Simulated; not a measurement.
# What other settings do to the phonons of NaGeF3 (model cell, started as cubic perovskite with Ge in the octahedra), part 2 of 2

Aim: a phonon run on NaGeF3 (model cell, started as cubic perovskite with Ge in the octahedra) at the usual settings, then tests of other inputs against it.

DFT PBEsol, scalar-relativistic, plane waves, PAW; PAW set soft_1.

So far, highest frequency on the path or at a solved wavevector (cm⁻¹): step 3 (response at finite wavevector) 418.

The structure was built from a prototype and need not be the compound's stable phase.

## 5. Test: Gaussian smearing 0.3 eV

The change under test: Gaussian smearing 0.3 eV. Smearing changes how the states near the Fermi level or the gap screen a displacement. Against the base run the input also has no typed dielectric and Born tensors.

This step: DFT PBEsol, scalar-relativistic, plane waves, PAW; PAW set soft_1.

input.yaml reads:

```yaml
crystal:
  lattice:
    - [4.3407137908, 0.0, 0.0]
    - [0.0, 4.3407137908, 0.0]
    - [0.0, 0.0, 4.3407137908]
  atoms:
    - { symbol: Na, position: [0.0, 0.0, 0.0] }
    - { symbol: Ge, position: [0.5, 0.5, 0.5] }
    - { symbol: F, position: [0.5, 0.5, 0.0] }
    - { symbol: F, position: [0.5, 0.0, 0.5] }
    - { symbol: F, position: [0.0, 0.5, 0.5] }
kpoints:
  mp_grid: { grid: [12, 12, 12] }
hamiltonian:
  xc: pbesol
  pseudopotentials: { kind: paw, paw: { folder: soft_1 }, xc_functional: pbe }
scf:
  occupations: { method: gaussian, width: 0.3 }
output:
  eigenvalues: true
phonons:
  method: dfpt
  qmesh: [2, 2, 2]
  temperatures: { t_max: 1000, t_step: 50 }
  qpath:
    path:
      - [[0.0, 0.0, 0.0], [0.0, 0.5, 0.0], [0.5, 0.5, 0.0], [0.0, 0.0, 0.0], [0.5, 0.5, 0.5], [0.0, 0.5, 0.0]]
      - [[0.5, 0.5, 0.5], [0.5, 0.5, 0.0]]
    npoints: 10
```

Run with:

```console
$ dft run input.yaml --threads 8 --pin off --max-ram 16384MiB --backend cpu --events-out ev --progress --plain --runs-dir out
```

Numbers of over 12 decimals in the logs are rounded to 6 here.

Log:

```text
[...]
Crystal: 5 atoms, lattice volume = 81.787 Å³
Basis set: ecut = 420 eV, 1575 PW (Γ), exchange–correlation on 60×60×60 points (8 copies of the dense FFT grid, shifted against one another)
Bands: 27, of which v1, the nominal top of the filled ones, is band 22 counted from 1 (21 counted from 0)
Symmetry: 48 space group operations
k-points: 84 of 1728
[...]
SCF iter   1: F=—  HF=-8137.938950 eV  |F-HF|=—  |Δ(HF+E_count)|=         —  Δρ=1.54e-1  dr2=1.51e1  ethr=3.10e-3  ⟨swp⟩=4.6  Hψ=8365  notcnv=0
[...]
SCF iter  13: F=-8133.000186 eV  HF=-8133.000186 eV  |F-HF|=1.82e-12  |Δ(HF+E_count)|=  7.28e-12  Δρ=3.78e-8  dr2=2.15e-12  ethr=1.00e-12  ⟨swp⟩=5.0  Hψ=8957  notcnv=0
SCF 1 converged in 13 iterations: F = -8133.000186 eV  dr2 = 2.15e-12
[...]
iter 1 solved again at ethr=1.93e-7 eV; its pass at ethr=3.10e-3 eV (dr2=8.49e-5 eV) is discarded
SCF iter   1: F=—  HF=-8133.000185 eV  |F-HF|=—  |Δ(HF+E_count)|=         —  Δρ=1.15e-6  dr2=4.54e-10  ethr=1.93e-7  ⟨swp⟩=3.0  Hψ=14229  notcnv=0
eigensolver tolerance schedule: the retry pair's looser diagonalisation over-reported the residual by 187249.72 of it (diagonalisation noise at an unbounded share of the residual, at the tolerance the schedule requests for it); recorded, not acted on — ethr = c·dr2/N_el stays at c = 1.0e-1
[...]
SCF iter   2: F=—  HF=-8133.000186 eV  |F-HF|=—  |Δ(HF+E_count)|=   6.76e-7  Δρ=8.30e-7  dr2=2.33e-10  ethr=1.03e-12  ⟨swp⟩=4.0  Hψ=6736  notcnv=0
[...]
SCF iter   5: F=-8133.000186 eV  HF=-8133.000186 eV  |F-HF|=1.09e-11  |Δ(HF+E_count)|=  1.00e-11  Δρ=1.39e-7  dr2=6.54e-12  ethr=1.00e-12  ⟨swp⟩=3.2  Hψ=5523  notcnv=0
SCF 2 converged in 5 iterations: F = -8133.000186 eV  dr2 = 6.54e-12
k-points: 196 of 1728 (irreducible under 8 space group operations, time reversal used)
[...]
SCF iter   3: F=-8133.000186 eV  HF=-8133.000186 eV  |F-HF|=0.00e0  |Δ(HF+E_count)|=  6.37e-12  Δρ=8.27e-8  dr2=5.93e-12  ethr=1.00e-12  ⟨swp⟩=1.0  Hψ=11172  notcnv=0
SCF 3 converged in 3 iterations: F = -8133.000186 eV  dr2 = 5.93e-12
[...]
Bands: 23, of which v1, the nominal top of the filled ones, is band 22 counted from 1 (21 counted from 0)
k-points: 56 of 1728
[...]
Eigensolver: Dense (56 Hₖ)
SCF iter   1: F=—  HF=-8132.991928 eV  |F-HF|=—  |Δ(HF+E_count)|=         —  Δρ=3.15e-4  dr2=1.69e-5  ethr=1.00e-1
[...]
SCF iter   4: F=-8132.991925 eV  HF=-8132.991925 eV  |F-HF|=4.00e-9  |Δ(HF+E_count)|=   2.83e-8  Δρ=2.84e-6  dr2=6.49e-9  ethr=1.73e-9
SCF 1 converged in 4 iterations: F = -8132.991925 eV  dr2 = 6.49e-9
[...]
SCF converged after 13 iterations
Free energy (F): -8133.000186 eV
[...]
Internal energy: -8133.000182 eV  (E = F + TS)
E sigma→0 (E₀):  -8133.000184 eV
Entropy (-TS):   -0.000004 eV (-0.001 meV/atom)
Fermi energy:    5.988823 eV
[...]
--- Band table (eV; the first three rows and the last of 84) ---
  k-point 0: bands = [... 18 lower, -0.1877, -0.1804, -0.1804, -0.1804, 6.6861, 10.8569, 10.8569, 10.8569, ... 1 higher]
  k-point 1: bands = [... 18 lower, -0.1881, -0.1832, -0.1832, -0.0331, 6.7476, 10.6238, 10.8443, 10.8443, ... 1 higher]
  k-point 2: bands = [... 18 lower, -0.2088, -0.1828, -0.1828, 0.4219, 6.9141, 10.1209, 10.8094, 10.8094, ... 1 higher]
  k-point 83: bands = [... 18 lower, 0.2439, 0.2439, 0.2439, 5.3827, 7.1702, 7.1702, 7.1702, 9.2882, ... 1 higher]
[...]
ASR residual: 2.333e-4 → 0.000e0 eV/Å²; symmetrization residual: 6.103e-6 eV/Å²
  ASR residual per site (eV/Å²): 2.33e-4 3.36e-5 7.78e-5 7.78e-5 7.78e-5
[...]
Unit cell's response to a homogeneous field: 3 representative field directions (Σ response iterations 15)
  ε∞ (high-frequency dielectric tensor):
        3.662025    -0.000000     0.000000
       -0.000000     3.662025     0.000000
        0.000000     0.000000     3.662025
  ε⁰ (static dielectric tensor): not given — the deck does not say what the cell's rigid motions are, and on a molecule in a box or a wire the rigid rotations would enter the sum over the modes at Γ. For a crystal or a slab, whose only rigid motions are the translations, set phonons.rigid_motions: translations.
  Born effective charges Z* (e; rows j = field, columns β = displacement):
    site 0:
         1.22030    0.00000    0.00000
        -0.00000    1.22030    0.00000
        -0.00000    0.00000    1.22030
    site 1:
         3.67704    0.00000    0.00000
        -0.00000    3.67704    0.00000
         0.00000    0.00000    3.67704
    site 2:
        -0.41610   -0.00000   -0.00000
         0.00000   -0.41610    0.00000
         0.00000    0.00000   -4.06514
    site 3:
        -0.41610    0.00000    0.00000
        -0.00000   -4.06514    0.00000
         0.00000    0.00000   -0.41610
    site 4:
        -4.06514    0.00000    0.00000
        -0.00000   -0.41610    0.00000
         0.00000    0.00000   -0.41610
  Z* charge neutrality: 1.410e-3 e pre-enforcement
  solved inside a basis spanned on the 12×12×12 k-mesh, on 12×12×12 k-points, its susceptibility summed on 16×16×16: ε∞ is read to err by 9.5e-3, Z* by 2.1e-2 e; Z* is corrected for what the basis lacks
  optical modes at Γ without the LO–TO term, one row a degenerate level:
      ω (cm⁻¹)  modes    IR ((D/Å)²/amu)
       -237.60      3            52.1749
       -112.74      3            18.9374
        -56.76      3             0.0000
        144.86      3             7.7195
  optical modes at Γ + LO–TO along q̂ = [1.0000, 0.0000, 0.0000]:
      ω (cm⁻¹)  modes    IR ((D/Å)²/amu)
       -237.60      2            34.7833
       -167.01      1             0.3961
       -112.74      2            12.6250
        -56.76      3             0.0000
        116.57      1             0.3303
        144.86      2             5.1464
        391.47      1            25.5509
  optical modes at Γ + LO–TO along q̂ = [0.0000, 1.0000, 0.0000]:
      ω (cm⁻¹)  modes    IR ((D/Å)²/amu)
       -237.60      2            34.7833
       -167.01      1             0.3961
       -112.74      2            12.6250
        -56.76      3             0.0000
        116.57      1             0.3303
        144.86      2             5.1464
        391.47      1            25.5509
  optical modes at Γ + LO–TO along q̂ = [0.0000, 0.0000, 1.0000]:
      ω (cm⁻¹)  modes    IR ((D/Å)²/amu)
       -237.60      2            34.7833
       -167.01      1             0.3961
       -112.74      2            12.6250
        -56.76      3             0.0000
        116.57      1             0.3303
        144.86      2             5.1464
        391.47      1            25.5509
--- Phonons (arbitrary-q DFPT): 4 irreducible q on the 2×2×2 mesh ---
[...]
interpolated dispersion: 63 rows × 15 modes
[...]
```

The job ended after 4.1 min (8 threads of Arm Neoverse V1, shared host; peak memory 2 GiB).

This step gave:

| Quantity | Value |
| --- | --- |
| sum-rule residual before enforcement | 2.33e-4 eV/Å² |
| miss of the charge sum rule | 0.001410 e |
| estimated error of the dielectric tensor | 0.009451 |
| estimated error of the Born charges | 0.02055 e |

Frequencies (cm⁻¹) solved at each irreducible wavevector; negative means imaginary. Frequencies by wavevector, by row:

```csv
q in reciprocal lattice units,star,mode 1,mode 2,mode 3,mode 4,mode 13,mode 14,mode 15
0 0 0,1,-237.6,-237.6,-237.6,-112.7,144.9,144.9,144.9
0 0 -0.5,3,-225.9,-225.9,-108.1,-108.1,112.6,255,395.2
0 -0.5 -0.5,3,-213.6,-123.1,-116,-116,245.7,297.6,408.5
-0.5 -0.5 -0.5,1,-123.7,-123.7,-123.7,-111.3,297.2,297.2,418.4
```

Without the LO-TO term. Patterns of degenerate modes are one choice out of their space. Modes at Γ, with each element's share of the kinetic energy (negative means imaginary):

```csv
mode,frequency (cm⁻¹),symmetry,Na %,Ge %,F %
1,-237.6,T1u,0,5,95
2,-237.6,T1u,0,5,95
3,-237.6,T1u,0,5,95
4,-112.7,T1u,69,0,31
5,-112.7,T1u,69,0,31
6,-112.7,T1u,69,0,31
7,-56.8,T2u,0,0,100
8,-56.8,T2u,0,0,100
9,-56.8,T2u,0,0,100
10,0.0,acoustic,15,48,37
11,0.0,acoustic,15,48,37
12,0.0,acoustic,15,48,37
13,144.9,T1u,15,47,37
14,144.9,T1u,15,47,37
15,144.9,T1u,15,47,37
```

With Gaussian smearing 0.3 eV the modes on the same q mesh, paired by rank, move by less than 0.1 cm⁻¹.

## 6. What came out

* highest optical mode at the zone centre (no LO-TO term), base: 145 cm⁻¹
* lowest optical zone-centre mode, base: -238 cm⁻¹
* highest optical mode at the zone centre (no LO-TO term), Gaussian smearing 0.3 eV: 145 cm⁻¹
* lowest optical zone-centre mode, Gaussian smearing 0.3 eV: -238 cm⁻¹

**Reading.** With Raman by displacements the run was refused at the start: Raman tensors asked of finite displacements. With Gaussian smearing 0.3 eV the modes on the same q mesh, paired by rank, move by less than 0.1 cm⁻¹. The base run itself has imaginary modes: it ran to its end, but the structure is not a minimum. The q mesh stands for a supercell only 8.7 Å across, so branches between the solved wavevectors are rough. The PAW files were made for PBE and serve the other functionals too. The starting cell was built on a prototype and not taken from a measurement, so the phase need not exist. These are harmonic frequencies at zero temperature: anharmonic shifts, linewidths and thermal expansion are left out.

[Logs are printed without paths, hosts, clocks, repeated set-up lines and the standing remarks that a program may print on its own settings, such as how far it seeks lower states.]

[Hosts, paths, dates, database ids (printed as entryN), source tags and the programs' standing remarks are cut or masked in the printed files.]
